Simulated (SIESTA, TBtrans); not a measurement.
# Transport through 7 layers of MgO(001) between ordered FeCo, Co at both faces (100) leads (relaxed at zero bias, lead layers held)

A study of how the conductance of 7 layers of MgO(001) between ordered FeCo, Co at both faces (100) leads (relaxed at zero bias, lead layers held) changes with the level of theory. The current runs along the third cell vector; the first and last atoms are layers of the leads.

Calculated with SIESTA 5.4.2 and TBtrans 5.4.2; PBE, numerical atomic orbitals (DZP), PseudoDojo norm-conserving files converted to PSML; other levels are named step by step, in the first sound run; inputs show where later runs differ.

### Step 1. Set-up

The cell holds 31 atoms: 8 Fe, 9 Co, 7 O and 7 Mg. Cell: a = 2.857 Å, b = 2.857 Å, c = 39.936 Å, α = 90.0°, β = 90.0°, γ = 90.0°. Regions: left electrode layer, 6 atoms (3 Fe and 3 Co); scattering region, 19 atoms (2 Fe, 3 Co, 7 O and 7 Mg); right electrode layer, 6 atoms (3 Fe and 3 Co). The structure's axis is c.

### Step 2. Relaxation with the leads held

Contact distances set the coupling to the leads, so they are relaxed before any transport step; the lead layers are held so that they stay copies of the electrode cell.

RELAX.fdf reads:

```
SystemLabel RELAX
NumberOfAtoms 31
NumberOfSpecies 4
%block ChemicalSpeciesLabel
  1 26 Fe
  2 27 Co
  3 8 O
  4 12 Mg
%endblock ChemicalSpeciesLabel
LatticeConstant 1.0 Ang
%block LatticeVectors
  2.857000 0.000000 0.000000
  0.000000 2.857000 0.000000
  0.000000 0.000000 39.936000
%endblock LatticeVectors
AtomicCoordinatesFormat Ang
%block AtomicCoordinatesAndAtomicSpecies
  0.000000 0.000000 0.714250 1
  1.428500 1.428500 2.142750 2
  0.000000 0.000000 3.571250 1
  1.428500 1.428500 4.999750 2
  0.000000 0.000000 6.428250 1
  1.428500 1.428500 7.856750 2
  0.000000 0.000000 9.285250 1
  1.428500 1.428500 10.713750 2
  1.428500 1.428500 12.713750 3
  0.000000 0.000000 12.713750 4
  0.000000 0.000000 14.893750 3
  1.428500 1.428500 14.893750 4
  1.428500 1.428500 17.073750 3
  0.000000 0.000000 17.073750 4
  0.000000 0.000000 19.253750 3
  1.428500 1.428500 19.253750 4
  1.428500 1.428500 21.433750 3
  0.000000 0.000000 21.433750 4
  0.000000 0.000000 23.613750 3
  1.428500 1.428500 23.613750 4
  1.428500 1.428500 25.793750 3
  0.000000 0.000000 25.793750 4
  1.428500 1.428500 27.793750 2
  0.000000 0.000000 29.222250 1
  1.428500 1.428500 30.650750 2
  0.000000 0.000000 32.079250 1
  1.428500 1.428500 33.507750 2
  0.000000 0.000000 34.936250 1
  1.428500 1.428500 36.364750 2
  0.000000 0.000000 37.793250 1
  1.428500 1.428500 39.221750 2
%endblock AtomicCoordinatesAndAtomicSpecies
%block DM.InitSpin
  1 2.60
  2 1.80
  3 2.60
  4 1.80
  5 2.60
  6 1.80
  7 2.60
  8 1.80
  23 1.80
  24 2.60
  25 1.80
  26 2.60
  27 1.80
  28 2.60
  29 1.80
  30 2.60
  31 1.80
%endblock DM.InitSpin
XC.Functional GGA
XC.Authors PBE
PAO.BasisSize DZP
PAO.EnergyShift 0.01 Ry
PAO.SplitNorm 0.15
Mesh.Cutoff 200 Ry
ElectronicTemperature 1200 K
Spin polarized
MaxSCFIterations 100
SCF.MustConverge false
SCF.DM.Tolerance 0.001
SCF.H.Tolerance 0.01 eV
SCF.Mixer.Method Pulay
SCF.Mixer.Weight 0.1
SCF.Mixer.History 8
WriteMullikenPop 1
%block kgrid.MonkhorstPack
  4 0 0 0.0
  0 4 0 0.0
  0 0 1 0.0
%endblock kgrid.MonkhorstPack
Diag.ParallelOverK true
MD.TypeOfRun Broyden
MD.Steps 14
MD.MaxForceTol 0.1 eV/Ang
MD.MaxDispl 0.15 Ang
Geometry.Must.Converge false
WriteForces true
WriteMDXmol true
%block Geometry.Constraints
  atom [1 -- 6]
  atom [26 -- 31]
%endblock Geometry.Constraints
```

The run is started by

```sh
OMP_NUM_THREADS=1 mpirun -n 4 siesta RELAX.fdf > relax.out
```

The program printed:

```text
[set-up: chosen lines alone; mixer, timer, moment and ruler lines and repeats of a warning are left out throughout]
                           *  WELCOME TO SIESTA  *
reinit: Reading from file RELAX.fdf
reinit: System Label: RELAX
Semicore shell(s) with  8 electrons included in the valence for Fe
Semicore shell(s) with  8 electrons included in the valence for Co
Semicore shell(s) with  8 electrons included in the valence for Mg
%block PAO.Basis                 # Define Basis set
# WARNING: This information might be incomplete!
Fe                    5                    # Species label, number of l-shells
 n=3   0   1                         # n, l, Nzeta
   2.379
   1.000
 n=4   0   2                         # n, l, Nzeta
   6.575      4.796
   1.000      1.000
 n=3   1   1                         # n, l, Nzeta
   2.635
   1.000
 n=4   1   1                         # n, l, Nzeta
   6.575
   1.000
 n=3   2   2                         # n, l, Nzeta
   4.098      2.575
   1.000      1.000
Co                    5                    # Species label, number of l-shells
 n=3   0   1                         # n, l, Nzeta
   2.290
   1.000
 n=4   0   2                         # n, l, Nzeta
   6.393      4.640
   1.000      1.000
 n=3   1   1                         # n, l, Nzeta
   2.537
   1.000
 n=4   1   1                         # n, l, Nzeta
   6.393
   1.000
 n=3   2   2                         # n, l, Nzeta
   3.921      2.439
   1.000      1.000
O                     2                    # Species label, number of l-shells
 n=2   0   2                         # n, l, Nzeta
   3.532      2.299
   1.000      1.000
 n=2   1   2 P   1                   # n, l, Nzeta, Polarization, NzetaPol
   4.300      2.782
   1.000      1.000
Mg                    4                    # Species label, number of l-shells
 n=2   0   1                         # n, l, Nzeta
   2.332
   1.000
 n=3   0   2                         # n, l, Nzeta
   7.124      5.248
   1.000      1.000
 n=2   1   1                         # n, l, Nzeta
   2.593
   1.000
 n=3   1   1                         # n, l, Nzeta
   7.124
   1.000
%endblock PAO.Basis
siesta: System type = bulk
initatomlists: Number of atoms, orbitals, and projectors:     31   477   453
redata: Spin configuration                          = collinear
redata: Mesh Cutoff                                 =   200.0000 Ry
redata: Max. number of SCF Iter                     =      100
Total number of electrons:   393.000000
siesta: k-grid: Number of k-points = 11
  [ 1 -- 6 ]
  [ 26 -- 31 ]
                        Begin Broyden opt. move =      0
Attempting to read DM from file... Failed...
InitMesh: MESH = 30 x 30 x 360 = 324000
InitMesh: Mesh cutoff (required, used) =   200.000   224.584 Ry
[...]
iscf     Eharris(eV)        E_KS(eV)     FreeEng(eV)     dDmax    Ef(eV) dHmax(eV)
   scf:    1   -78822.742081   -79111.389618   -79111.910231  0.704360 -1.776077 73.491578
   scf:    2    -9913.594875   -56621.278053   -56621.671068  1.082237 -4.436047**********
   scf:    3   -60123.459609   -77082.945291   -77083.819753  1.027934 -2.925557488.747086
   scf:    4   -79166.086940   -78840.319155   -78840.978737  0.624597 -2.850636142.747039
   scf:    5   -79291.805343   -79174.192162   -79174.613490  0.251800 -3.425832 42.639925
   scf:    6   -79102.708637   -79161.063790   -79161.497456  0.047764 -3.511352 72.889791
   scf:    7   -79217.326901   -79209.535977   -79209.951915  0.119340 -3.789489 12.926447
   scf:    8   -79191.175923   -79209.488011   -79209.956429  0.095996 -3.963586 26.810907
   scf:    9   -79191.335773   -79203.548383   -79204.059046  0.068635 -3.978975 35.061506
   scf:   10   -79197.333104   -79202.549352   -79203.083630  0.044764 -3.998076 35.130122
   scf:   11   -79216.434682   -79220.132299   -79220.546959  0.108924 -3.787199  7.479414
   scf:   12   -79221.139955   -79220.872377   -79221.286565  0.020434 -3.782980  6.426722
[... 169 or more further cycles, with the geometry moves between them ...]
   scf:   14   -79221.987927   -79221.982482   -79222.320779  0.001936 -4.210265  0.520918
   scf:   15   -79221.986829   -79221.985493   -79222.323170  0.000801 -4.204193  0.318055
   scf:   16   -79221.984892   -79221.985750   -79222.323362  0.000625 -4.201399  0.206113
   scf:   17   -79221.987444   -79221.986969   -79222.324138  0.000508 -4.198957  0.069830
   scf:   18   -79221.987078   -79221.987086   -79222.324169  0.000278 -4.198458  0.058750
   scf:   19   -79221.987197   -79221.987209   -79222.324155  0.000355 -4.197784  0.066546
   scf:   20   -79221.987146   -79221.987201   -79222.324210  0.000207 -4.198218  0.027378
   scf:   21   -79221.987164   -79221.987184   -79222.324217  0.000036 -4.198393  0.014657
   scf:   22   -79221.987181   -79221.987184   -79222.324221  0.000051 -4.198495  0.012284
   scf:   23   -79221.987199   -79221.987192   -79222.324226  0.000041 -4.198384  0.010188
   scf:   24   -79221.987243   -79221.987219   -79222.324229  0.000069 -4.198262  0.011822
   scf:   25   -79221.987291   -79221.987256   -79222.324234  0.000065 -4.198110  0.009573
SCF Convergence by DM+H criterion
max |DM_out - DM_in|         :     0.0000650143
max |H_out - H_in|      (eV) :     0.0095733016
SCF cycle converged after 25 iterations
[...]
siesta: E_KS(eV) =           -79221.9873
[...]
Max    0.078109    constrained
[...]
outcoor: Relaxed atomic coordinates (Ang):
[...]
siesta: Final energy (eV):
siesta:  Band Struct. =  -14182.230189
siesta:       Kinetic =   37813.357250
siesta:       Hartree =   83597.729898
siesta:         Edftu =       0.000000
siesta:       Eso     =       0.000000
siesta:    Ext. field =       0.000000
siesta:         Exch. =  -12416.381316
siesta:         Corr. =    -658.514115
siesta:     Bulk bias =       0.000000
siesta:   Exch.-corr. =  -13074.895431
siesta:  Ion-electron = -207263.350496
siesta:       Ion-ion =   19705.171523
siesta:       Ekinion =       0.000000
siesta: D3 dispersion =       0.000000
siesta:         Total =  -79221.987256
siesta:         Fermi =      -4.198110
siesta: Atomic forces (eV/Ang):
siesta:      1    0.000000    0.000000    0.005377
siesta:      2   -0.000000   -0.000000   -0.031834
siesta:      3    0.000000    0.000000   -0.001143
siesta:      4   -0.000000   -0.000000    0.010324
siesta:      5    0.000000    0.000000    0.120935
siesta:      6    0.000000    0.000000   -0.387742
siesta:      7   -0.000001   -0.000000   -0.026890
siesta:      8   -0.000000   -0.000001   -0.008041
siesta:      9    0.000000   -0.000000   -0.057181
siesta:     10   -0.000000   -0.000000    0.001811
siesta:     11   -0.000001    0.000001   -0.036119
siesta:     12   -0.000000   -0.000000   -0.078109
siesta:     13    0.000000   -0.000001   -0.006302
siesta:     14    0.000000    0.000003   -0.024914
siesta:     15    0.000001   -0.000001    0.015684
siesta:     16    0.000000    0.000001   -0.015498
siesta:     17    0.000000   -0.000000    0.037717
siesta:     18    0.000001    0.000000    0.003605
siesta:     19   -0.000001    0.000001    0.039730
siesta:     20    0.000002   -0.000001    0.019485
siesta:     21   -0.000001   -0.000001    0.012769
siesta:     22    0.000001   -0.000000    0.016665
siesta:     23   -0.000001    0.000002    0.049969
siesta:     24   -0.000000    0.000000    0.043711
siesta:     25   -0.000000   -0.000001    0.031832
siesta:     26    0.000000    0.000001    0.053670
siesta:     27    0.000000    0.000000    0.101575
siesta:     28    0.000000   -0.000000   -0.016566
siesta:     29    0.000000   -0.000000    0.020426
siesta:     30    0.000000   -0.000000   -0.017751
siesta:     31    0.000000    0.000000    0.003768
siesta: ----------------------------------------
siesta:    Tot   -0.000001    0.000003   -0.119036
[...]
WARNING: BASIS_ENTHALPY and BASIS_HARRIS_ENTHALPY files are deprecated. They will be removed in future releases.
[...]
Mulliken Atomic Populations:
Atom #   charge [q] valence [e]      Sz [e]  Species
     1     0.007213   15.992787    2.976085  Fe
     2    -0.008337   17.008337    1.777587  Co
     3     0.007989   15.992011    2.973742  Fe
     4    -0.007829   17.007829    1.763210  Co
     5     0.005416   15.994584    2.950017  Fe
     6     0.032147   16.967853    1.705591  Co
     7    -0.110490   16.110490    2.837447  Fe
     8     0.110033   16.889967    1.675209  Co
     9    -0.916759    6.916759    0.022896  O
    10     0.886301    9.113699   -0.053827  Mg
    11    -1.004489    7.004489    0.001091  O
    12     1.005923    8.994077    0.003661  Mg
    13    -1.013164    7.013164    0.000044  O
    14     1.011182    8.988818    0.000026  Mg
    15    -1.018401    7.018401    0.000003  O
    16     1.015678    8.984322    0.000061  Mg
    17    -1.015098    7.015098    0.000055  O
    18     1.011786    8.988214    0.000036  Mg
    19    -1.004763    7.004763    0.001154  O
    20     1.005795    8.994205    0.003733  Mg
    21    -0.916461    6.916461    0.023318  O
    22     0.888808    9.111192   -0.052841  Mg
    23     0.109458   16.890542    1.689802  Co
    24    -0.101862   16.101862    2.850967  Fe
    25     0.030912   16.969088    1.707861  Co
    26    -0.009398   16.009398    2.931732  Fe
    27    -0.003317   17.003317    1.755059  Co
    28     0.009919   15.990081    2.971897  Fe
    29    -0.008627   17.008627    1.776372  Co
    30     0.007821   15.992179    2.974907  Fe
    31    -0.007387   17.007387    1.779605  Co
-------------------------------------------
 Total     0.000000               39.046498
[...]
Job completed
Job completed
```

The job ended after 13 min (4 MPI ranks of Arm Neoverse V2, shared host; peak memory 1.2 GiB).

The steps of the relaxation:

| step | energy less that of the first step (eV) |
| --- | --- |
| 1 | 0.0000 |
| 2 | -0.2222 |
| 3 | -0.3218 |
| 4 | -0.3446 |
| 5 | -0.3479 |
| 6 | -0.3571 |
| 7 | -0.3709 |
| 8 | -0.3658 |

The atoms that moved most (Å):

| atom | dx | dy | dz | length |
| --- | --- | --- | --- | --- |
| Co23 | 0.000 | 0.000 | 0.165 | 0.165 |
| Co8 | 0.000 | 0.000 | -0.152 | 0.152 |
| Mg10 | 0.000 | 0.000 | -0.061 | 0.061 |
| Mg22 | 0.000 | 0.000 | 0.055 | 0.055 |
| Co25 | 0.000 | 0.000 | 0.049 | 0.049 |
| Fe7 | 0.000 | 0.000 | 0.010 | 0.010 |
| O9 | 0.000 | 0.000 | 0.009 | 0.009 |
| Mg18 | 0.000 | 0.000 | -0.009 | 0.009 |

The relaxed structure:

```cif
data_structure
_symmetry_space_group_name_H-M 'P 1'
_symmetry_Int_Tables_number 1
_cell_length_a 2.8570
_cell_length_b 2.8570
_cell_length_c 39.9360
_cell_angle_alpha 90.000
_cell_angle_beta 90.000
_cell_angle_gamma 90.000
_cell_volume 325.98
loop_
_atom_site_label
_atom_site_type_symbol
_atom_site_fract_x
_atom_site_fract_y
_atom_site_fract_z
_atom_site_occupancy
Fe1 Fe 0.00000 0.00000 0.01788 1
Co2 Co 0.50000 0.50000 0.05365 1
Fe3 Fe 0.00000 0.00000 0.08942 1
Co4 Co 0.50000 0.50000 0.12519 1
Fe5 Fe 0.00000 0.00000 0.16096 1
Co6 Co 0.50000 0.50000 0.19673 1
Fe7 Fe 0.00000 0.00000 0.23276 1
Co8 Co 0.50000 0.50000 0.26446 1
O9 O 0.50000 0.50000 0.31858 1
Mg10 Mg 0.00000 0.00000 0.31682 1
O11 O 0.00000 0.00000 0.37281 1
Mg12 Mg 0.50000 0.50000 0.37289 1
O13 O 0.50000 0.50000 0.42764 1
Mg14 Mg 0.00000 0.00000 0.42766 1
O15 O 0.00000 0.00000 0.48215 1
Mg16 Mg 0.50000 0.50000 0.48224 1
O17 O 0.50000 0.50000 0.53658 1
Mg18 Mg 0.00000 0.00000 0.53648 1
O19 O 0.00000 0.00000 0.59143 1
Mg20 Mg 0.50000 0.50000 0.59138 1
O21 O 0.50000 0.50000 0.64573 1
Mg22 Mg 0.00000 0.00000 0.64726 1
Co23 Co 0.50000 0.50000 0.70008 1
Fe24 Fe 0.00000 0.00000 0.73169 1
Co25 Co 0.50000 0.50000 0.76873 1
Fe26 Fe 0.00000 0.00000 0.80327 1
Co27 Co 0.50000 0.50000 0.83904 1
Fe28 Fe 0.00000 0.00000 0.87481 1
Co29 Co 0.50000 0.50000 0.91058 1
Fe30 Fe 0.00000 0.00000 0.94635 1
Co31 Co 0.50000 0.50000 0.98212 1
```

This step gave:

* free energy: -79222.3242 eV
* Fermi energy: -4.198 eV
* orbitals: 477
* largest force component on a free atom: 0.07811 eV/Å
* geometry steps: 9

Mulliken moment by element, in μB:

| element | atoms | mean | spread (r.m.s.) | least | largest |
| --- | --- | --- | --- | --- | --- |
| Fe | 8 | 2.93 | 0.05 | 2.84 | 2.98 |
| Co | 9 | 1.74 | 0.04 | 1.68 | 1.78 |
| O | 7 | 0.01 | 0.01 | 0.00 | 0.02 |
| Mg | 7 | -0.01 | 0.02 | -0.05 | 0.00 |

The atoms farthest from the mean of their element:

| atom | x, y, z (Å) | Mulliken moment (μB) |
| --- | --- | --- |
| Fe7 | 0.00, 0.00, 9.30 | 2.84 |
| Fe24 | 0.00, 0.00, 29.22 | 2.85 |
| Co8 | 1.43, 1.43, 10.56 | 1.68 |
| Co23 | 1.43, 1.43, 27.96 | 1.69 |
| Fe1 | 0.00, 0.00, 0.71 | 2.98 |
| Co31 | 1.43, 1.43, 39.22 | 1.78 |
| Fe30 | 0.00, 0.00, 37.79 | 2.98 |
| Co2 | 1.43, 1.43, 2.14 | 1.78 |

The path lists 8 of the run's 9 geometries; the energy of the last one is missing from the table. From the first geometry to the last the energy changes by -0.374 eV.

[end of part 1 of 5]

[Logs are printed without paths, hosts, clocks, repeated set-up lines and the standing remarks that a program may print on its own settings, such as how far it seeks lower states.]

[Hosts, paths, dates, database ids (printed as entryN), source tags and the programs' standing remarks are cut or masked in the printed files.]

[The hand estimate by Mott's formula is printed only where it lies within 25 % of the full integral.]
